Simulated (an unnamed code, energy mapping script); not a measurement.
# VSe2 monolayer: J from the energies of magnetic orders

Aim: the exchange couplings of VSe2 monolayer from the energies of a few collinear orders, and the ordering temperature that they give.

Program: the unnamed code. Level of theory: PBE with U = 0.64 eV on V d, ortho-atomic projectors; plane waves, U on orthogonalised atomic orbitals unless named otherwise, collinear spin, no spin–orbit coupling. Results are calculated unless marked as measured.

## (1) The structure

The cell holds 3 atoms: 1 V and 2 Se. Cell: a = 3.355 Å, b = 3.355 Å, c = 18.067 Å, α = 90.0°, β = 90.0°, γ = 120.0°. It derives from VSe2. one layer cut from the bulk crystal, unrelaxed, 15 A of vacuum. Vacuum lies along c.

The U corrects the self-interaction that lets semilocal functionals spread d and f electrons too far. Its value here is typed, not computed.

## (2) Which atoms carry moments

One run in the crystal's own cell, under PBE with U = 2.56 eV on V d, ortho-atomic projectors, shows which elements keep a moment. Transition or f elements with 0.3 μB or more enter the spin model; moments induced on other atoms do not.

input.yaml

```yaml
crystal:
  lattice:
    - [3.354999867, 0.0, 0.0]
    - [-1.677499934, 2.905515115, 0.0]
    - [0.0, 0.0, 18.067]
  atoms:
    - { symbol: V, position: [0.0, 0.0, 0.5], spin: 2.0 }
    - { symbol: Se, position: [0.666666667, 0.333333333, 0.584879] }
    - { symbol: Se, position: [0.333333333, 0.666666667, 0.415121] }
magnetization:
  spin_polarized: true
kpoints:
  mp_grid: { grid: [9, 9, 1] }
hamiltonian:
  xc: pbe
  hubbard:
    sites: [{ species: V, l: d, u_eff: 2.56 }]
    projectors: ortho-atomic
scf:
  occupations: { method: fermi_dirac, width: 0.05 }
output:
  eigenvalues: true
```

On the command line:

```
dft run input.yaml --threads 4 --pin off --max-ram 8192MiB --backend cpu --events-out ev --progress --plain --runs-dir out
```

Numbers of over 12 decimals in the logs are rounded to 6 here.

Log:

```text
Engine: dft, aarch64-unknown-linux-gnu
Pseudopotentials: kind: paw
Pseudopotential: V, paw, valence charge 13, recommended cutoff 420 eV (normal), V.paw
Pseudopotential: Se, paw, valence charge 16, recommended cutoff 420 eV (normal), Se.paw
Functional definition: PBE
  parameter kappa = 0.804
  parameter beta = 0.066725
  exchange = pbe_x(kappa = kappa, mu = beta*pi^2/3)
  correlation = pbe_c(beta = beta)
Crystal: 3 atoms, lattice volume = 176.117 Å³
Basis set: ecut = 420 eV, 3493 PW (Γ)
Bands: 29, of which v1, the nominal top of the filled ones, is band 23 counted from 1 (22 counted from 0)
Symmetry: 12 space group operations
Space group: P-3m1 (ITA 164), of the structure as read, at distance tolerance 5.6e-5 Å
Magnetic group: BNS 164.85 (UNI 1315), of the structure as read, at distance tolerance 5.6e-5 Å
k-points: 12 of 81
Non-local potential: V, projectors of the file, l = 0: 3, l = 1: 2, l = 2: 3, l = 3: 1
Non-local potential: Se, projectors of the file, l = 0: 2, l = 1: 2, l = 2: 3, l = 3: 1
PAW form: soft (Blöchl's): semilocal exchange-correlation on the pseudo side does not see the compensation charge
PAW one-centre angular grid: V, 590 points (default); XC on 64 Gauss nodes
PAW one-centre angular grid: Se, 590 points (default); XC on 64 Gauss nodes
Initial density: superposition of atomic densities (neutral atoms: chi_scale 0, normalization atom)
Starting moments: Σ|m| = 2 μB on 1 of 3 sites
Initial wavefunctions: pseudopotential atomic-orbital guess
Functional: x = pbe(κ = 0.804, μ = 0.219515), c = pbe(β = 0.066725)
iter 1 solved again at ethr=2.69e-3 eV; its pass at ethr=3.10e-3 eV (dr2=1.21e0 eV) is discarded
SCF iter   1: F=—  HF=-13849.915467 eV  |F-HF|=—  |Δ(HF+E_count)|=         —  Δρ=1.96e-2 (↑1.96e-2 ↓1.41e-2)  dr2=1.24e0  dr2_m=3.03e-1  M=1.191 μB ∫|m|=2.095 μB  β_m=0.30  ethr=2.69e-3  ⟨swp⟩=1.0  Hψ=4299  notcnv=0
preconditioner: auto → none  [metal: Δε(μ)=0.024 eV  Ē_g=8.884 eV  σ=0.050 eV  W_gap=0.12  n_scr=18 (ndim 8)  ℏωp=11.5 eV  f_vac=0.634  D(μ)=1.15/eV (n_scr^D=6)  sad-step TF]
SCF iter   2: F=—  HF=-13849.981880 eV  |F-HF|=—  |Δ(HF+E_count)|=   6.64e-2  Δρ=1.20e-2 (↑9.50e-3 ↓1.20e-2)  dr2=1.13e0  dr2_m=1.18e-1  M=1.198 μB ∫|m|=2.220 μB  β_m=0.30  ethr=2.69e-3  ⟨swp⟩=2.1  Hψ=825  notcnv=0
preconditioner: auto → Resta (q_TF=auto, 2.173 Å⁻¹)  ε∞=2.7  [insulator: Δε(μ)=0.159 eV  Ē_g=8.728 eV  σ=0.050 eV  W_gap=0.51  n_scr=18 (ndim 8)  ℏωp=11.5 eV  f_vac=0.634  D(μ)=1.02/eV (n_scr^D=4)  ε∞_Penn≈2.7  vacuum switching on, ρ_ref=5.5e-3 e/Å³]
spin=Collinear: Resta preconditioning applied to the charge; magnetization (m = ρ↑ − ρ↓) channel mixes plain (no charge-response kernel on spin).
[...]
SCF 2 converged in 10 iterations: F = -13850.037907 eV  dr2 = 8.52e-9
The result is that of the SCF that stage 1 started: 0.057 eV lower in free energy than the state whose close was followed first; 27 iterations were spent on what was left
Symmetry: 4 space group operations
k-points: 25 of 81
[...]
spin=Collinear: Resta preconditioning applied to the charge; magnetization (m = ρ↑ − ρ↓) channel mixes plain (no charge-response kernel on spin).
[...]
SCF 3 converged in 7 iterations: F = -13850.057154 eV  dr2 = 1.61e-9
[...]
spin=Collinear: Resta preconditioning applied to the charge; magnetization (m = ρ↑ − ρ↓) channel mixes plain (no charge-response kernel on spin).
[...]
SCF 4 converged in 2 iterations: F = -13850.057154 eV  dr2 = 7.24e-10
Symmetry: 2 space group operations
k-points: 41 of 81
[...]
spin=Collinear: Resta preconditioning applied to the charge; magnetization (m = ρ↑ − ρ↓) channel mixes plain (no charge-response kernel on spin).
[...]
an SCF along what the orbitals of the run's state read of its open shells (or to have them read: on a GPU, or by another smearing), with 10 of the crystal's symmetry operations given up (41 k-points in place of 12), reached no lower state that the run goes on to. This is no proof of a minimum
SCF converged after 2 iterations
Magnetization: 1.1995 μB (23.0998 up, 21.9002 down)
Absolute magnetization: 2.0572 μB (∫|ρ↑−ρ↓|, with the PAW one-centre terms)
Spin contamination: 0.2065 ħ² per cell (⟨S²⟩ above its minimum at these occupations)
Per-site moments (μB) at R_I (Å): [(1.398894, 1.019105), (-0.151002, 1.019105), (-0.151002, 1.019105)]
Free energy (F): -13850.057154 eV
Harris-Foulkes:  -13850.057154 eV  (|F-HF|=6.11e-10)
Internal energy: -13850.051830 eV  (E = F + TS)
E sigma→0 (E₀):  -13850.054492 eV
Entropy (-TS):   -0.005324 eV (-1.775 meV/atom)
Fermi energy:    0.022586 eV
--- Per-component energies (eV) ---
  E_band       = -1386.337670
  E_kinetic    = 574.793172
  E_local      = -36205.239959  (includes V_loc(G=0)·N_el)
  E_nonlocal   = -1236.405579
  E_hartree    = 17801.575618
  E_xc         = -339.792760
  E_vxc        = -362.854211  (∫ρ·V_xc dr)
  E_hubbard    = 2.248410  (on-site DFT+U / exact-exchange correction)
  E_vhub       = -0.334944  (the Hubbard potential's part of the band-sum identity)
  E_paw        = -4935.392052  (= ΣΔE_a)
  E_vpaw       = 240.550404  (= ΣTr[D̂ρ^β])
  E_aug_tail   = -0.000833  (compensation charges beyond the density's cutoff)
  E_ewald      = 10488.162154
  E_smearing   = -0.005324  (= −TS)
  E_closure    = -0.000000  (closes the sum)
  Σ components = -13850.057154   (vs F -13850.057154, Δ=0.00e0)
--- Band table (eV; the first three rows and the last of 50) ---
  k-point 0 ↑: bands = [... 19 lower, -1.5069, -1.4871, -0.9594, 0.3211, 1.2106, 1.2160, 3.5825, 3.8003, ... 2 higher]
  k-point 1 ↑: bands = [... 19 lower, -1.7353, -1.2943, -1.0127, -0.0329, 0.9855, 1.1930, 2.9607, 3.4829, ... 2 higher]
  k-point 2 ↑: bands = [... 19 lower, -2.2310, -1.7817, -0.9689, -0.5516, 0.8642, 1.0938, 2.3243, 3.2389, ... 2 higher]
  k-point 24 ↓: bands = [... 19 lower, -2.2754, -1.9128, -1.6408, 1.5951, 2.7264, 3.1091, 3.6102, 3.9862, ... 2 higher]
Occupation matrices written to <dir>
```

Run time: 51 s. Hardware: 4 threads of Arm Neoverse V2, shared host; peak memory 1.2 GiB.

The column dr2 measures how far the density is from self-consistency, as an energy; F and HF (Harris–Foulkes) agree once it is small.

Spin moment in the sphere by atom:

```tsv
atom	spin moment in the sphere (μB)
V1	1.40
Se2	-0.15
Se3	-0.15
```

The run ends ferromagnetic; V carries the moments.

## (3) One set of occupation matrices for all orders

A corrected shell can settle in several orbital fillings. One parallel run, with an occupation width a fifth wider than the orders use, therefore is to supply the occupation matrices. All orders start from them.

input.yaml, the sections that differ from step 2:

```yaml
kpoints:
  mp_grid: { grid: [11, 11, 1] }
hamiltonian:
  xc: pbe
  hubbard:
    sites: [{ species: V, l: d, u_eff: 0.64 }]
    projectors: ortho-atomic
scf:
  occupations: { method: fermi_dirac, width: 0.06 }
# crystal, magnetization, output: as in step 2
```

Log:

```text
[...]
Crystal: 3 atoms, lattice volume = 176.117 Å³
Basis set: ecut = 420 eV, 3493 PW (Γ)
Bands: 29, of which v1, the nominal top of the filled ones, is band 23 counted from 1 (22 counted from 0)
Symmetry: 12 space group operations
[...]
k-points: 16 of 121
[...]
Starting moments: Σ|m| = 2 μB on 1 of 3 sites
[...]
SCF iter   1: F=—  HF=-13852.015391 eV  |F-HF|=—  |Δ(HF+E_count)|=         —  Δρ=2.10e-2 (↑2.10e-2 ↓1.80e-2)  dr2=1.44e0  dr2_m=4.89e-1  M=1.100 μB ∫|m|=1.722 μB  β_m=0.30  ethr=3.10e-3  ⟨swp⟩=9.2  Hψ=4552  notcnv=0
[...]
SCF iter   9: F=—  HF=-13851.931196 eV  |F-HF|=—  |Δ(HF+E_count)|=   2.52e-3  Δρ=2.31e-3 (↑2.30e-3 ↓2.31e-3)  dr2=4.72e-6  dr2_m=8.58e-3  M=0.960 μB ∫|m|=1.492 μB  β_m=0.30  ethr=2.04e-7  ⟨swp⟩=2.1  Hψ=1657  notcnv=0  defer=16
[...]
spin-set hold released at iteration 9 (site moments contracting): the magnetisation degrees of freedom join the quasi-Newton model from the next iteration; the mixer history was flushed
SCF iter  10: F=—  HF=-13851.932774 eV  |F-HF|=—  |Δ(HF+E_count)|=   1.58e-3  Δρ=1.96e-3 (↑1.96e-3 ↓1.87e-3)  dr2=2.52e-5  dr2_m=5.91e-3  M=0.953 μB ∫|m|=1.476 μB  β_m=0.47  ethr=1.05e-8  ⟨swp⟩=3.0  Hψ=1885  notcnv=0  defer=16
[...]
SCF iter  19: F=-13851.936617 eV  HF=-13851.936617 eV  |F-HF|=9.00e-10  |Δ(HF+E_count)|=   1.35e-8  Δρ=1.31e-6 (↑1.31e-6 ↓6.64e-7)  dr2=1.84e-9  dr2_m=9.65e-10  M=0.881 μB ∫|m|=1.312 μB  ethr=2.53e-11  ⟨swp⟩=1.0  Hψ=2684  notcnv=0
SCF 1 converged in 19 iterations: F = -13851.936617 eV  dr2 = 1.84e-9
[...]
SCF converged after 19 iterations
Magnetization: 0.8810 μB (22.9405 up, 22.0595 down)
Absolute magnetization: 1.3035 μB (∫|ρ↑−ρ↓|, with the PAW one-centre terms)
[...]
Per-site moments (μB) at R_I (Å): [(0.911224, 1.019105), (-0.072723, 1.019105), (-0.072723, 1.019105)]
Free energy (F): -13851.936617 eV
[...]
Internal energy: -13851.923791 eV  (E = F + TS)
E sigma→0 (E₀):  -13851.930204 eV
Entropy (-TS):   -0.012826 eV (-4.275 meV/atom)
Fermi energy:    0.405028 eV
[...]
--- Band table (eV; the first three rows and the last of 32) ---
  k-point 0 ↑: bands = [... 19 lower, -1.5458, -0.3310, -0.3310, 0.0076, 1.1779, 1.1779, 3.6703, 3.6703, ... 2 higher]
  k-point 1 ↑: bands = [... 19 lower, -1.2449, -0.6593, -0.5097, -0.1043, 1.0058, 1.2572, 3.1090, 3.5509, ... 2 higher]
  k-point 2 ↑: bands = [... 19 lower, -1.8834, -0.9418, -0.8251, -0.2584, 0.9326, 1.2879, 2.3933, 3.3539, ... 2 higher]
  k-point 15 ↓: bands = [... 19 lower, -2.8677, -2.2831, -2.2134, 1.5681, 1.8678, 1.9276, 2.8294, 3.3132, ... 2 higher]
Occupation matrices written to <dir>
```

It took 4.2 s on 4 threads; peak memory 0.57 GiB.

This step gave:

| Item | Value |
| --- | --- |
| final state | ferromagnetic |
| electrons in the corrected shells | 3.865 e |
| largest moment | 0.911 μB |

## (4) Parallel start in cell A (6 atoms)

Each cell gets its own parallel run on the same mesh, so that most of the mesh error cancels in the differences.

input.yaml

```yaml
crystal:
  lattice:
    - [3.354999867, 0.0, 0.0]
    - [-3.354999868, 5.81103023, 0.0]
    - [0.0, 0.0, 18.067]
  atoms:
    - { symbol: V, position: [0.0, 0.0, 0.5], spin: 2.0 }
    - { symbol: V, position: [0.0, 0.5, 0.5], spin: 2.0 }
    - { symbol: Se, position: [0.666666667, 0.166666666, 0.584879] }
    - { symbol: Se, position: [0.666666667, 0.666666667, 0.584879] }
    - { symbol: Se, position: [0.333333333, 0.333333334, 0.415121] }
    - { symbol: Se, position: [0.333333333, 0.833333333, 0.415121] }
magnetization:
  spin_polarized: true
kpoints:
  mp_grid: { grid: [12, 6, 1] }
hamiltonian:
  xc: pbe
  hubbard:
    sites:
      - { species: V, l: d, u_eff: 0.64 }
      - { site: 0, l: d, u_eff: 0.64, starting_ns: [{ spin: up, occupation_matrix: v1_major }, { spin: down, occupation_matrix: v1_minor }] }
      - { site: 1, l: d, u_eff: 0.64, starting_ns: [{ spin: up, occupation_matrix: v1_major }, { spin: down, occupation_matrix: v1_minor }] }
    projectors: ortho-atomic
    occupation_matrices:
      v1_major:
        matrix:
          - [0.523, 0.0, 0.0, 0.0, 0.0]
          - [0.0, 0.531, 0.0, 0.0, 0.053]
          - [0.0, 0.0, 0.531, 0.053, 0.0]
          - [0.0, 0.0, 0.053, 0.451, 0.0]
          - [0.0, 0.053, 0.0, 0.0, 0.451]
      v1_minor:
        matrix:
          - [0.164, 0.0, 0.0, 0.0, 0.0]
          - [0.0, 0.354, 0.0, 0.0, -0.08]
          - [0.0, 0.0, 0.354, -0.08, 0.0]
          - [0.0, 0.0, -0.08, 0.254, 0.0]
          - [0.0, -0.08, 0.0, 0.0, 0.254]
scf:
  occupations: { method: fermi_dirac, width: 0.05 }
output:
  eigenvalues: true
  write_density: true
  write_potential: true
  elf: true
  volumetric_format: npy
```

Log:

```text
[...]
Crystal: 6 atoms, lattice volume = 352.234 Å³
Basis set: ecut = 420 eV, 6929 PW (Γ)
Bands: 57, of which v1, the nominal top of the filled ones, is band 45 counted from 1 (44 counted from 0)
Symmetry: 8 space group operations
[...]
k-points: 25 of 72
[...]
Starting moments: Σ|m| = 4 μB on 2 of 6 sites
[...]
SCF iter   1: F=—  HF=-27704.132150 eV  |F-HF|=—  |Δ(HF+E_count)|=         —  Δρ=2.17e-2 (↑2.17e-2 ↓1.94e-2)  dr2=3.07e0  dr2_m=1.10e0  M=2.147 μB ∫|m|=3.282 μB  β_m=0.30  ethr=3.10e-3  ⟨swp⟩=8.8  Hψ=11778  notcnv=0  defer=16
[...]
SCF iter  21: F=-27703.867134 eV  HF=-27703.867134 eV  |F-HF|=2.50e-8  |Δ(HF+E_count)|=   3.62e-8  Δρ=1.53e-6 (↑1.53e-6 ↓1.02e-6)  dr2=2.76e-8  dr2_m=1.37e-9  M=1.806 μB ∫|m|=2.677 μB  ethr=3.39e-11  ⟨swp⟩=1.0  Hψ=8070  notcnv=0
SCF 1 converged in 21 iterations: F = -27703.867134 eV  dr2 = 2.76e-8
[...]
WARN: The output density's exchange-correlation potential varies sharply where the density is thin. Do not read a vacuum level from v_tot or v_xc, or from such a field of the output density. On a cell that repeats whose density bears no net charge and no dipole along the vacuum's axis use v_es (v_loc + v_h of the components); under efield.dipole_correction with no amplitude use v_es + v_field, which holds any externa [...]
SCF converged after 21 iterations
Magnetization: 1.8057 μB (45.9028 up, 44.0972 down)
Absolute magnetization: 2.6601 μB (∫|ρ↑−ρ↓|, with the PAW one-centre terms)
[...]
Per-site moments (μB) at R_I (Å): [(0.930664, 1.019105), (0.930664, 1.019105), (-0.073479, 1.019105), (-0.073479, 1.019105), (-0.073479, 1.019105), (-0.073479, 1.019105)]
Free energy (F): -27703.867134 eV
[...]
Internal energy: -27703.848559 eV  (E = F + TS)
E sigma→0 (E₀):  -27703.857847 eV
Entropy (-TS):   -0.018575 eV (-3.096 meV/atom)
Fermi energy:    0.410309 eV
[...]
--- Specified on-site occupations, and those of the state reported ---
  electrons in the specified blocks: 7.7340 specified, 7.7266 found
  site 0 (l=d) ↑: largest change of an orbital's occupation 0.0098; electrons 2.4870 specified, 2.4971 found; spectral distance 0.0098
[...]
site 1 (l=d) ↓: largest change of an orbital's occupation 0.0040; electrons 1.3800 specified, 1.3662 found; spectral distance 0.0067
[...]
--- Band table (eV; the first three rows and the last of 50) ---
  k-point 0 ↑: bands = [... 41 lower, -0.7642, -0.7125, -0.3371, -0.3371, -0.0054, 0.5664, 1.0099, 1.1782, ... 8 higher]
  k-point 1 ↑: bands = [... 41 lower, -0.7865, -0.7257, -0.6057, -0.4902, -0.1035, 0.6675, 1.0112, 1.0197, ... 8 higher]
  k-point 2 ↑: bands = [... 41 lower, -0.9489, -0.9259, -0.7827, -0.6324, -0.2356, 0.9068, 0.9273, 0.9796, ... 8 higher]
  k-point 24 ↓: bands = [... 41 lower, -2.5813, -1.8075, -1.8075, 1.4571, 1.4571, 1.6473, 1.6473, 2.0608, ... 8 higher]
Occupation matrices written to <dir>
```

Wall time 29 s (4 threads); peak memory 1.7 GiB.

Spin moment in the sphere by atom:

```tsv
atom	spin moment in the sphere (μB)
V1	0.931
V2	0.931
Se3	-0.073
Se4	-0.073
Se5	-0.073
Se6	-0.073
```

The run ends ferromagnetic.

Spin density in the cb plane at fractional x = 0.000, with atoms of V within 0.2 Å of it.

Values in units of 1e-1 e/Å³, 9 rows by 16 columns, each cell a mean:
```
 0.0  0.0  0.0  0.0  0.0  0.0  0.1  1.9  2.8  0.1  0.0  0.0  0.0  0.0  0.0  0.0
 0.0  0.0  0.0  0.0  0.0  0.0 -0.1  0.1  0.2 -0.1  0.0  0.0  0.0  0.0  0.0  0.0
 0.0  0.0  0.0  0.0  0.0  0.0 -0.1  0.0  0.1 -0.1  0.0  0.0  0.0  0.0  0.0  0.0
 0.0  0.0  0.0  0.0  0.0  0.0  0.0  1.1  1.6  0.1  0.0  0.0  0.0  0.0  0.0  0.0
 0.0  0.0  0.0  0.0  0.0  0.0  0.1  3.6  5.2  0.2  0.0  0.0  0.0  0.0  0.0  0.0
 0.0  0.0  0.0  0.0  0.0  0.0  0.0  0.5  0.8  0.0  0.0  0.0  0.0  0.0  0.0  0.0
 0.0  0.0  0.0  0.0  0.0  0.0 -0.1  0.0  0.1 -0.1  0.0  0.0  0.0  0.0  0.0  0.0
 0.0  0.0  0.0  0.0  0.0  0.0 -0.1  0.3  0.4  0.0  0.0  0.0  0.0  0.0  0.0  0.0
 0.0  0.0  0.0  0.0  0.0  0.0  0.1  3.0  4.4  0.2  0.0  0.0  0.0  0.0  0.0  0.0
```
Columns run along c (18.1 Å), rows up along b (6.7 Å). Atoms in or near the plane, at fractional coordinates: V at (0.50, 0.00), V at (0.50, 0.50).

ELF in the cb plane at fractional x = 0.000, with atoms of V within 0.2 Å of it. It is the smooth field of the valence electrons, not physical close to the nuclei.

Ten even steps from '0' (0.00) to '9' (0.74), each cell a mean:
```
00000000000000000122499722210000000000000000
00000000000000013565345336642100000000000000
00000000000000257898621479986310000000000000
00000000000001479999843699999620000000000000
00000000000001379999732589998520000000000000
00000000000000136787422268864200000000000000
00000000000000001343378524421000000000000000
00000000000000000121599821100000000000000000
00000000000000000122499722210000000000000000
00000000000000013565345336642100000000000000
00000000000000257898621479986310000000000000
00000000000001479999843699999620000000000000
00000000000001379999732589998520000000000000
00000000000000136787422268864200000000000000
00000000000000001343378524421000000000000000
00000000000000000121599821100000000000000000
```
Columns run along c (18.1 Å), rows up along b (6.7 Å). Atoms in or near the plane, at fractional coordinates: V at (0.50, 0.00), V at (0.50, 0.50).

[end of part 1 of 3]

[Logs and program files are shortened in this print: banners, set-up blocks, solver, clock and traceback lines can be left out without a mark of their own.]

[Logs are printed without paths, hosts, clocks, repeated set-up lines and the standing remarks that a program may print on its own settings, such as how far it seeks lower states.]

[Hosts, paths, dates, database ids (printed as entryN), source tags and the programs' standing remarks are cut or masked in the printed files.]

[Where a cell is said to come from a database of computed structures, the database is the Materials Project.]
